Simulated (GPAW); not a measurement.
Planning a run of GPAW 26.7.0 on MoS2 (bilayer of trigonal-prismatic sheets, stacked parallel). The input:

```python
import json
import numpy as np
from gpaw.mpi import world
from gpaw.response.g0w0 import G0W0

gw = G0W0('full.gpw',
    filename='gw',
    kpts=[0, 6],
    bands=(24, 28),
    ecut=80.0,
    truncation='2D',
    integrate_gamma='sphere',
    q0_correction=True,
    frequencies={'type': 'nonlinear', 'domega0': 0.15, 'omega2': 15.0},
    eta=0.1,
    nblocksmax=True,
    ecut_extrapolation=True)
gw.calculate()
res = {mode: {k: v for k, v in r.items() if k != 'sigma_eskwn'}
       for mode, r in gw.all_results.items()}

if world.rank == 0:
    with open('result.json', 'w') as f:
        json.dump(res, f, default=lambda x: x.tolist())
```

```sh
mpirun -n 8 gpaw python run.py
```

The stored states that it reads are on a 9×9×1 mesh. The cell holds 6 atoms: 2 Mo and 4 S. Its edges and angles: a = 3.117 Å, b = 3.117 Å, c = 20.300 Å, α = 90.0°, β = 90.0°, γ = 120.0°. It derives from MoS2. Vacuum lies along c.

**Question.** How long will it take on 8 MPI ranks of Arm Neoverse V1, shared host, and how much memory?

It took 13 min; on shared hardware allow 6.7 min to 27 min. Peak host memory was 4.2 GiB.

The screening grows as filled bands × empty bands × pairs of k points, times the square of the screening basis for the matrix.

[Paths, hosts, dates, memory and timing lines, banners, echoed tables and standing remarks are left out of the program output.]

[Logs are printed without paths, hosts, clocks, repeated set-up lines and the standing remarks that a program may print on its own settings, such as how far it seeks lower states.]

[Runs of the session that timed out or met a known fault of the program may be left out.]

[Hosts, paths, dates, database ids (printed as entryN), source tags and the programs' standing remarks are cut or masked in the printed files.]
